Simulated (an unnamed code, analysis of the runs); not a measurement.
# From contact to tunnelling in a linear La chain, part 3 of 4

Aim: how does the conductance of a linear La chain fall as one bond is opened?

unnamed code; DFT PBE, plane waves, PAW; relaxation of a chain's period (the session's first sound run).

So far, conductance of the junction (G₀): step 4 (transmission between the leads, stretch of the bond -0.2 Å) 3.86; step 5 (stretch of the bond 0.3 Å) 3.73; step 7 (stretch of the bond 0.7 Å) 2.85.

## (8) The open system, stretch of the bond 1.2 Å

Level of this step: DFT PBE, plane waves, PAW; transmission of a junction in a chain (unnamed code).

The bond is now opened by 1.2 Å, the other bonds kept.

The cell differs from the one that the last finished run ended in (c 36.440 → 36.940 Å).

The input, input.yaml:

```yaml
crystal:
  lattice:
    - [7.5, 0.0, 0.0]
    - [0.0, 7.5, 0.0]
    - [0.0, 0.0, 36.9395229029]
  atoms:
    - { symbol: La, position: [0.5, 0.5, 0.0] }
    - { symbol: La, position: [0.5, 0.5, 0.080626206] }
    - { symbol: La, position: [0.5, 0.5, 0.161252412] }
    - { symbol: La, position: [0.5, 0.5, 0.241878617] }
    - { symbol: La, position: [0.5, 0.5, 0.322504823] }
    - { symbol: La, position: [0.5, 0.5, 0.403131029] }
    - { symbol: La, position: [0.5, 0.5, 0.516242765] }
    - { symbol: La, position: [0.5, 0.5, 0.596868971] }
    - { symbol: La, position: [0.5, 0.5, 0.677495177] }
    - { symbol: La, position: [0.5, 0.5, 0.758121383] }
    - { symbol: La, position: [0.5, 0.5, 0.838747588] }
    - { symbol: La, position: [0.5, 0.5, 0.919373794] }
kpoints:
  mp_grid: { grid: [1, 1, 4] }
scf:
  occupations: { method: fermi_dirac, width: 0.05 }
hamiltonian:
  xc: pbe
output:
  transmission:
    e_range: [-2, 2]
    de: 0.035
    kmesh: [1, 1]
    reduced_basis: true
    leads: [[11, 0]]
  dos: { projected: true, e_range: [-4, 3] }
  write_potential: true
  write_density: true
  volumetric_format: npy
```

The run is started by

```
> dft run input.yaml --threads 4 --pin off --max-ram 8192MiB --backend cpu --events-out ev --progress --plain --runs-dir out
```

Numbers of over 12 decimals in the logs are rounded to 6 here.

Output:

```text
[...]
Crystal: 12 atoms, lattice volume = 2077.848 Å³
Basis set: ecut = 420 eV, 40659 PW (Γ)
Bands: 80, of which v1, the nominal top of the filled ones, is band 66 counted from 1 (65 counted from 0)
Symmetry: 16 space group operations
[...]
k-points: 3 of 4
[...]
basis      : 497 plane waves across, 46 finite elements along
  points     : 1, standing for a mesh of 1 x 1
[...]
filled         : 5.2 meV over the level at which it is neutral
    channels       : 4.000000e0 a spin
[...]
junction   : crystal 0 to crystal 0, -1.49 to 32.47 Å
    transmission   : 1.836321e0 a spin
[...]
conductance    : 2.5208e14 S/m² at 300 K (2.5204e14 on every other energy)
[...]
resistance     : 2.1520e-3 Ω µm² beyond half of each lead's own
[key lines of the parts left out:]
SCF converged after 13 iterations
Free energy (F): -74975.603279 eV
Fermi energy:    0.037899 eV
```

The job ended after 84 s (4 threads of Arm Neoverse V2, shared host; peak memory 3.6 GiB).

The conductance is 1.83 G₀, with 4 channels a spin open in the lead. The conductance is 0.64 times that of the last run that gave one. The lead's Hamiltonian steps by 18.6 meV, which the program lets pass, though it counts in the error estimate.

## (9) Transmission between the leads, stretch of the bond 1.8 Å

The bond is now opened by 1.8 Å, the other bonds kept.

The cell differs from the one that the last finished run ended in (c 36.940 → 37.540 Å).

The input, input.yaml:

```yaml
crystal:
  lattice:
    - [7.5, 0.0, 0.0]
    - [0.0, 7.5, 0.0]
    - [0.0, 0.0, 37.5395229029]
  atoms:
    - { symbol: La, position: [0.5, 0.5, 0.0] }
    - { symbol: La, position: [0.5, 0.5, 0.079337545] }
    - { symbol: La, position: [0.5, 0.5, 0.158675089] }
    - { symbol: La, position: [0.5, 0.5, 0.238012634] }
    - { symbol: La, position: [0.5, 0.5, 0.317350179] }
    - { symbol: La, position: [0.5, 0.5, 0.396687723] }
    - { symbol: La, position: [0.5, 0.5, 0.523974732] }
    - { symbol: La, position: [0.5, 0.5, 0.603312277] }
    - { symbol: La, position: [0.5, 0.5, 0.682649821] }
    - { symbol: La, position: [0.5, 0.5, 0.761987366] }
    - { symbol: La, position: [0.5, 0.5, 0.841324911] }
    - { symbol: La, position: [0.5, 0.5, 0.920662455] }
kpoints:
  mp_grid: { grid: [1, 1, 4] }
scf:
  occupations: { method: fermi_dirac, width: 0.05 }
hamiltonian:
  xc: pbe
output:
  transmission:
    e_range: [-2, 2]
    de: 0.035
    kmesh: [1, 1]
    reduced_basis: true
    leads: [[11, 0]]
  dos: { projected: true, e_range: [-4, 3] }
  write_potential: true
  write_density: true
  volumetric_format: npy
  elf: true
```

Output:

```text
[...]
Crystal: 12 atoms, lattice volume = 2111.598 Å³
Basis set: ecut = 420 eV, 41341 PW (Γ)
Bands: 80, of which v1, the nominal top of the filled ones, is band 66 counted from 1 (65 counted from 0)
Symmetry: 16 space group operations
[...]
k-points: 3 of 4
[...]
basis      : 497 plane waves across, 47 finite elements along
  points     : 1, standing for a mesh of 1 x 1
[...]
filled         : 3.6 meV over the level at which it is neutral
    channels       : 4.000000e0 a spin
[...]
junction   : crystal 0 to crystal 0, -1.49 to 33.07 Å
    transmission   : 1.244983e0 a spin
[...]
conductance    : 1.7144e14 S/m² at 300 K (1.7144e14 on every other energy)
[...]
resistance     : 4.0180e-3 Ω µm² beyond half of each lead's own
[key lines of the parts left out:]
SCF converged after 13 iterations
Free energy (F): -74975.328297 eV
Fermi energy:    -0.016093 eV
```

Elapsed: 96 s, on 4 threads; peak memory 3.6 GiB; 5.8 min of CPU time.

The conductance is 1.24 G₀, with 4 channels a spin open in the lead. The conductance is 0.68 times that of the last run that gave one. The lead's Hamiltonian steps by 20.2 meV, which the program lets pass, though it counts in the error estimate.

## (10) Landauer integrals

This step: Landauer integrals over the computed T(E), interpolated linearly between its energies (analysis of the runs above).

Numbers from this step:

```
conductance at 300 K, interpolated from T(E) : 1.244 G₀
thermopower at 300 K                         : -0.6442 μV/K
Lorenz number over L0                        : 0.9965
```

T(E) held rigid; rough near sharp steps of T(E). Table of conductance at 300 K by shift of the leads' level:

```csv
shift of the leads' level (eV),conductance at 300 K (G₀)
-1.15,0.00955
-1.00,0.609
-0.90,0.866
-0.75,0.982
-0.60,1.03
-0.50,1.05
-0.35,1.12
-0.20,1.20
-0.10,1.23
0.05,1.25
0.20,1.24
0.30,1.30
0.45,1.50
0.60,1.66
0.70,2.34
0.85,0.884
1.00,0.651
1.10,0.377
1.25,0.361
1.40,0.439
1.50,0.643
1.65,0.955
```

T(E) held rigid; rough near sharp steps of T(E). Thermopower at 300 K against shift of the leads' level:

shift of the leads' level (eV), thermopower at 300 K (μV/K) and a bar from the least value:
```
    -1.15       -456 
    -1.05       -153 ##################
    -0.95        -23 #########################
    -0.85         -7 ##########################
    -0.75         -4 ##########################
    -0.65         -2 ##########################
    -0.55         -1 ##########################
    -0.45         -3 ##########################
    -0.40         -3 ##########################
    -0.30         -4 ##########################
    -0.20         -3 ##########################
    -0.10         -1 ##########################
     0.00         -1 ##########################
     0.10          0 ##########################
     0.20          0 ##########################
     0.30        -10 ##########################
     0.40         -3 ##########################
     0.50         -1 ##########################
     0.60        -19 #########################
     0.70         -8 ##########################
     0.80         62 ##############################
     0.90         -9 ##########################
     0.95         18 ###########################
     1.05         42 #############################
     1.15          5 ###########################
     1.25         -5 ##########################
     1.35        -11 ##########################
     1.45        -29 #########################
     1.55        -26 #########################
     1.65         -1 ##########################
```

The two levels move by half the bias each and T(E) is held rigid. The current from the zero-bias T(E) by bias:

```csv
bias (V),current from the zero-bias T(E) (μA)
0.000,0
0.100,9.64
0.200,19.3
0.300,28.8
0.400,38.3
0.500,47.8
0.600,57.2
0.700,66.8
0.800,76.8
0.900,86.8
1.000,96.7
1.100,106
1.200,117
1.300,128
1.400,140
1.500,153
1.600,163
1.700,171
1.800,178
1.900,184
2.000,190
```

The thermopower is -0.644 μV/K. The Lorenz ratio is 1.00, where the Wiedemann-Franz law gives 1. Moving the level by up to 0.1 eV either way gives -1.3 to 0.056 μV/K.

## (11) Transmission between the leads, stretch of the bond 2.5 Å

This step: DFT PBE, plane waves, PAW; transmission of a junction in a chain (unnamed code).

The bond is now opened by 2.5 Å, the other bonds kept.

The cell differs from the one that the last finished run ended in (c 37.540 → 38.240 Å).

The input, input.yaml:

```yaml
crystal:
  lattice:
    - [7.5, 0.0, 0.0]
    - [0.0, 7.5, 0.0]
    - [0.0, 0.0, 38.2395229029]
  atoms:
    - { symbol: La, position: [0.5, 0.5, 0.0] }
    - { symbol: La, position: [0.5, 0.5, 0.077885218] }
    - { symbol: La, position: [0.5, 0.5, 0.155770436] }
    - { symbol: La, position: [0.5, 0.5, 0.233655654] }
    - { symbol: La, position: [0.5, 0.5, 0.311540872] }
    - { symbol: La, position: [0.5, 0.5, 0.38942609] }
    - { symbol: La, position: [0.5, 0.5, 0.532688692] }
    - { symbol: La, position: [0.5, 0.5, 0.61057391] }
    - { symbol: La, position: [0.5, 0.5, 0.688459128] }
    - { symbol: La, position: [0.5, 0.5, 0.766344346] }
    - { symbol: La, position: [0.5, 0.5, 0.844229564] }
    - { symbol: La, position: [0.5, 0.5, 0.922114782] }
kpoints:
  mp_grid: { grid: [1, 1, 4] }
scf:
  occupations: { method: fermi_dirac, width: 0.05 }
hamiltonian:
  xc: pbe
output:
  transmission:
    e_range: [-2, 2]
    de: 0.035
    kmesh: [1, 1]
    reduced_basis: true
    leads: [[11, 0]]
  dos: { projected: true, e_range: [-4, 3] }
  write_potential: true
  write_density: true
  volumetric_format: npy
```

Output:

```text
[...]
Crystal: 12 atoms, lattice volume = 2150.973 Å³
Basis set: ecut = 420 eV, 42071 PW (Γ)
Bands: 80, of which v1, the nominal top of the filled ones, is band 66 counted from 1 (65 counted from 0)
Symmetry: 16 space group operations
[...]
k-points: 3 of 4
[...]
basis      : 497 plane waves across, 48 finite elements along
  points     : 1, standing for a mesh of 1 x 1
[...]
filled         : 0.3 meV over the level at which it is neutral
    channels       : 4.000000e0 a spin
[...]
junction   : crystal 0 to crystal 0, -1.49 to 33.77 Å
    transmission   : 8.855985e-1 a spin
[...]
conductance    : 1.2269e14 S/m² at 300 K (1.2275e14 on every other energy)
[...]
resistance     : 6.3354e-3 Ω µm² beyond half of each lead's own
[key lines of the parts left out:]
SCF converged after 14 iterations
Free energy (F): -74975.066379 eV
Fermi energy:    -0.077187 eV
```

Wall time 1.8 min (4 threads); peak memory 3.7 GiB; 6.5 min of CPU time.

Table of transmission, one spin by energy, zero at the Fermi level:

| energy (eV) | transmission, one spin |
| --- | --- |
| -2.00 | 0 |
| -1.90 | 0 |
| -1.79 | 0 |
| -1.69 | 0 |
| -1.58 | 0 |
| -1.48 | 0 |
| -1.37 | 0 |
| -1.23 | 0 |
| -1.12 | 0 |
| -1.02 | 0.0769 |
| -0.92 | 0.760 |
| -0.81 | 0.895 |
| -0.70 | 0.919 |
| -0.60 | 0.928 |
| -0.49 | 0.956 |
| -0.39 | 0.973 |
| -0.28 | 0.960 |
| -0.18 | 0.912 |
| -0.07 | 0.879 |
| -0.01 | 0.886 |
| 0.07 | 0.910 |
| 0.17 | 0.960 |
| 0.28 | 1.00 |
| 0.38 | 1.15 |
| 0.48 | 1.14 |
| 0.59 | 1.19 |
| 0.69 | 2.18 |
| 0.80 | 0.995 |
| 0.91 | 0.829 |
| 1.01 | 1.13 |
| 1.11 | 0.830 |
| 1.22 | 0.881 |
| 1.36 | 0.958 |
| 1.47 | 1.000 |
| 1.57 | 0.796 |
| 1.68 | 0.561 |
| 1.71 | 0.901 |
| 1.78 | 0.499 |
| 1.89 | 0.501 |
| 1.99 | 0.550 |

The conductance is 0.891 G₀, with 4 channels a spin open in the lead. The conductance is 0.72 times that of the last run that gave one. The lead's Hamiltonian steps by 18.9 meV, which the program lets pass, though it counts in the error estimate.

## (12) Transmission between the leads, stretch of the bond 3.3 Å

The bond is now opened by 3.3 Å, the other bonds kept.

The cell differs from the one that the last finished run ended in (c 38.240 → 39.040 Å).

input.yaml, the sections that differ from step 11:

```yaml
crystal:
  lattice:
    - [7.5, 0.0, 0.0]
    - [0.0, 7.5, 0.0]
    - [0.0, 0.0, 39.0395229029]
  atoms:
    - { symbol: La, position: [0.5, 0.5, 0.0] }
    - { symbol: La, position: [0.5, 0.5, 0.07628919] }
    - { symbol: La, position: [0.5, 0.5, 0.15257838] }
    - { symbol: La, position: [0.5, 0.5, 0.22886757] }
    - { symbol: La, position: [0.5, 0.5, 0.305156759] }
    - { symbol: La, position: [0.5, 0.5, 0.381445949] }
    - { symbol: La, position: [0.5, 0.5, 0.542264861] }
    - { symbol: La, position: [0.5, 0.5, 0.618554051] }
    - { symbol: La, position: [0.5, 0.5, 0.694843241] }
    - { symbol: La, position: [0.5, 0.5, 0.77113243] }
    - { symbol: La, position: [0.5, 0.5, 0.84742162] }
    - { symbol: La, position: [0.5, 0.5, 0.92371081] }
# kpoints, scf, hamiltonian, output: as in step 11
```

Output:

```text
[...]
Crystal: 12 atoms, lattice volume = 2195.973 Å³
Basis set: ecut = 420 eV, 43003 PW (Γ)
Bands: 80, of which v1, the nominal top of the filled ones, is band 66 counted from 1 (65 counted from 0)
Symmetry: 16 space group operations
[...]
k-points: 3 of 4
[...]
basis      : 497 plane waves across, 49 finite elements along
  points     : 1, standing for a mesh of 1 x 1
[...]
filled         : 3.3 meV under the level at which it is neutral
    channels       : 4.000000e0 a spin
[...]
junction   : crystal 0 to crystal 0, -1.49 to 34.57 Å
    transmission   : 4.782467e-1 a spin
[...]
conductance    : 6.6747e13 S/m² at 300 K (6.6815e13 on every other energy)
[...]
resistance     : 1.3167e-2 Ω µm² beyond half of each lead's own
[key lines of the parts left out:]
SCF converged after 16 iterations
Free energy (F): -74974.886156 eV
Fermi energy:    -0.137139 eV
```

The job ended after 97 s (4 threads; peak memory 3.9 GiB; 5.8 min of CPU time).

The transmission, one spin by energy, zero at the Fermi level:

```csv
energy (eV),"transmission, one spin"
-2.00,0
-1.90,0
-1.79,0
-1.69,0
-1.58,0
-1.48,0
-1.37,0
-1.23,0
-1.12,0
-1.02,0.00608
-0.92,0.175
-0.81,0.354
-0.70,0.454
-0.60,0.501
-0.49,0.550
-0.39,0.582
-0.28,0.563
-0.18,0.501
-0.07,0.468
-0.01,0.478
0.07,0.510
0.17,0.583
0.28,0.668
0.38,0.768
0.48,0.814
0.59,0.837
0.69,2.01
0.80,0.979
0.83,1.01
0.91,0.993
1.01,0.923
1.11,0.984
1.22,0.936
1.36,0.849
1.47,0.670
1.57,0.400
1.68,0.316
1.78,0.329
1.89,0.385
1.99,0.486
```

The conductance is 0.485 G₀, with 4 channels a spin open in the lead. The conductance is 0.54 times that of the last run that gave one. The lead's Hamiltonian steps by 16.9 meV, which the program lets pass, though it counts in the error estimate.

## (13) Transmission between the leads, stretch of the bond 4.2 Å

The bond is now opened by 4.2 Å, the other bonds kept.

The cell differs from the one that the last finished run ended in (c 39.040 → 39.940 Å).

input.yaml, the sections that differ from step 12:

```yaml
crystal:
  lattice:
    - [7.5, 0.0, 0.0]
    - [0.0, 7.5, 0.0]
    - [0.0, 0.0, 39.9395229029]
  atoms:
    - { symbol: La, position: [0.5, 0.5, 0.0] }
    - { symbol: La, position: [0.5, 0.5, 0.074570084] }
    - { symbol: La, position: [0.5, 0.5, 0.149140168] }
    - { symbol: La, position: [0.5, 0.5, 0.223710252] }
    - { symbol: La, position: [0.5, 0.5, 0.298280336] }
    - { symbol: La, position: [0.5, 0.5, 0.37285042] }
    - { symbol: La, position: [0.5, 0.5, 0.552579496] }
    - { symbol: La, position: [0.5, 0.5, 0.62714958] }
    - { symbol: La, position: [0.5, 0.5, 0.701719664] }
    - { symbol: La, position: [0.5, 0.5, 0.776289748] }
    - { symbol: La, position: [0.5, 0.5, 0.850859832] }
    - { symbol: La, position: [0.5, 0.5, 0.925429916] }
# kpoints, scf, hamiltonian, output: as in step 12
```

Output:

```text
[...]
Crystal: 12 atoms, lattice volume = 2246.598 Å³
Basis set: ecut = 420 eV, 44013 PW (Γ)
Bands: 80, of which v1, the nominal top of the filled ones, is band 66 counted from 1 (65 counted from 0)
Symmetry: 16 space group operations
[...]
k-points: 3 of 4
[...]
basis      : 497 plane waves across, 50 finite elements along
  points     : 1, standing for a mesh of 1 x 1
[...]
filled         : 5.4 meV under the level at which it is neutral
    channels       : 4.000000e0 a spin
[...]
junction   : crystal 0 to crystal 0, -1.49 to 35.47 Å
    transmission   : 1.557981e-1 a spin
[...]
conductance    : 2.1877e13 S/m² at 300 K (2.1909e13 on every other energy)
[...]
resistance     : 4.3896e-2 Ω µm² beyond half of each lead's own
[key lines of the parts left out:]
SCF converged after 16 iterations
Free energy (F): -74974.801180 eV
Fermi energy:    -0.195126 eV
```

Wall time 96 s (4 threads); peak memory 3.9 GiB.

Transmission, one spin against energy, zero at the Fermi level:

```
energy (eV)  transmission, one spin
      -2.00                       0
      -1.90                       0
      -1.79                       0
      -1.69                       0
      -1.58                       0
      -1.48                       0
      -1.37                       0
      -1.23                       0
      -1.12                       0
      -1.02                  7.7e-4
      -0.92                  0.0332
      -0.81                  0.0818
      -0.70                   0.123
      -0.60                   0.148
      -0.49                   0.171
      -0.39                   0.189
      -0.28                   0.185
      -0.18                   0.161
      -0.07                   0.150
      -0.01                   0.156
       0.07                   0.172
       0.17                   0.211
       0.28                   0.264
       0.38                   0.326
       0.48                   0.369
       0.52                   0.375
       0.59                   0.367
       0.69                   0.676
       0.73                   0.993
       0.80                   0.761
       0.91                   0.613
       1.01                   0.469
       1.08                   0.655
       1.11                   0.637
       1.22                   0.537
       1.36                   0.456
       1.47                   0.316
       1.57                   0.191
       1.68                   0.174
       1.78                   0.208
       1.89                   0.278
       1.99                   0.396
```

The conductance is 0.159 G₀, with 4 channels a spin open in the lead. The conductance is 0.33 times that of the last run that gave one. The lead's Hamiltonian steps by 15.8 meV, which the program lets pass, though it counts in the error estimate.

## (14) Comparing the runs

Times are for 4 threads of Arm Neoverse V2, shared host. Results by setting:

```csv
no.,stretch of the bond (Å),conductance at 300 K (G₀),time,memory (GiB)
1,-0.2,3.863,91 s,3.4
2,0.3,3.727,80 s,3.5
3,0.7,2.851,89 s,3.5
4,1.2,1.830,84 s,3.6
5,1.8,1.245,96 s,3.6
6,2.5,0.8907,1.8 min,3.7
7,3.3,0.4846,97 s,3.9
8,4.2,0.1588,96 s,3.9
```

The runs together. Transmission against energy, zero at the Fermi level:

```csv
energy (eV),-0.2,0.3,1.2,1.8,3.3,4.2
-2.000,0,0,0,0,0,0
-1.895,0,0,0,0,0,0
-1.790,0,0,0,0,0,0
-1.685,0,0,0,0,0,0
-1.615,0,0,0,0,0,0
-1.510,0,0,0,0,0,0
-1.405,0,0,0,0,0,0
-1.300,0,0,0,0,0,0
-1.195,0,0,0,0,0,0
-1.090,0,0,0,0,0,0
-0.985,0.710,0.612,0.337,0.786,0.0485,0.00832
-0.915,0.886,0.802,0.561,0.859,0.175,0.0332
-0.810,2.43,1.96,0.817,0.947,0.354,0.0818
-0.705,2.68,2.33,1.01,1.01,0.454,0.123
-0.670,2.71,2.39,1.04,1.02,0.473,0.134
-0.600,2.62,2.46,1.07,1.03,0.501,0.148
-0.495,3.54,3.11,1.13,1.05,0.550,0.171
-0.390,3.72,3.40,1.29,1.09,0.582,0.189
-0.285,3.80,3.56,1.49,1.16,0.563,0.185
-0.215,3.82,3.63,1.62,1.20,0.522,0.169
-0.110,3.85,3.70,1.77,1.23,0.473,0.151
-0.005,3.86,3.73,1.84,1.24,0.478,0.156
0.100,3.87,3.73,1.83,1.25,0.532,0.183
0.205,3.87,3.71,1.77,1.24,0.611,0.228
0.310,4.20,4.15,1.75,1.22,0.695,0.284
0.415,4.78,4.63,2.30,1.53,0.790,0.343
0.485,4.82,4.65,2.24,1.47,0.814,0.369
0.590,4.86,4.72,2.37,1.50,0.837,0.367
0.695,5.73,5.65,3.27,2.47,2.01,0.676
0.730,5.77,5.67,3.96,3.47,0.247,0.993
0.765,5.80,5.67,3.51,1.34,0.837,0.853
0.800,5.82,5.64,2.42,1.63,0.979,0.761
0.835,5.83,5.55,1.04,0.779,1.01,0.702
0.905,5.75,4.81,1.37,0.931,0.993,0.613
0.940,5.62,3.96,1.67,1.33,0.974,0.575
1.010,3.03,2.76,0.333,0.473,0.923,0.469
1.115,2.89,0.982,0.0670,0.358,0.984,0.637
1.185,0.983,0.989,0.00156,0.343,0.958,0.571
1.290,0.980,1.000,0.00343,0.374,0.891,0.487
1.395,0.973,0.996,1.8e-4,0.419,0.818,0.426
1.500,0.946,0.997,0.0135,0.618,0.564,0.259
1.605,0.937,0.986,0.222,0.990,0.355,0.177
1.710,1.01,1.72,0.890,0.880,0.323,0.182
1.745,1.06,2.82,1.74,1.11,0.323,0.193
1.815,1.21,2.55,1.10,0.744,0.343,0.227
1.885,1.12,2.27,1.02,0.694,0.385,0.278
```

## (15) The trend

This step: exponential fit of the tunnelling conductance (analysis of the runs above).

A straight line through the logarithm tests for exponential decay.

Conductance of the junction against stretch of one bond:

| stretch of one bond (Å) | conductance of the junction (G₀) |
| --- | --- |
| 1.800 | 1.24 |
| 2.500 | 0.891 |
| 3.300 | 0.485 |
| 4.200 | 0.159 |

Least-squares line through the logarithm of the conductance of the junction (ln values against stretch of one bond). The fit:

```
  slope  intercept  r.m.s. residual  points
-0.8577      1.915           0.1548       4
```

By hand, from the two widest gaps: β = ln(0.485 / 0.159) / 0.9 Å = 1.24 per Å. With G ∝ exp(−2κd), κ = 0.620 Å⁻¹, and a flat barrier of ħ²κ²/2m = 3.81 eV·Å² × κ² = 1.46 eV would give it.

[end of part 3 of 4]

[Logs are printed without paths, hosts, clocks, repeated set-up lines and the standing remarks that a program may print on its own settings, such as how far it seeks lower states.]

[Hosts, paths, dates, database ids (printed as entryN), source tags and the programs' standing remarks are cut or masked in the printed files.]
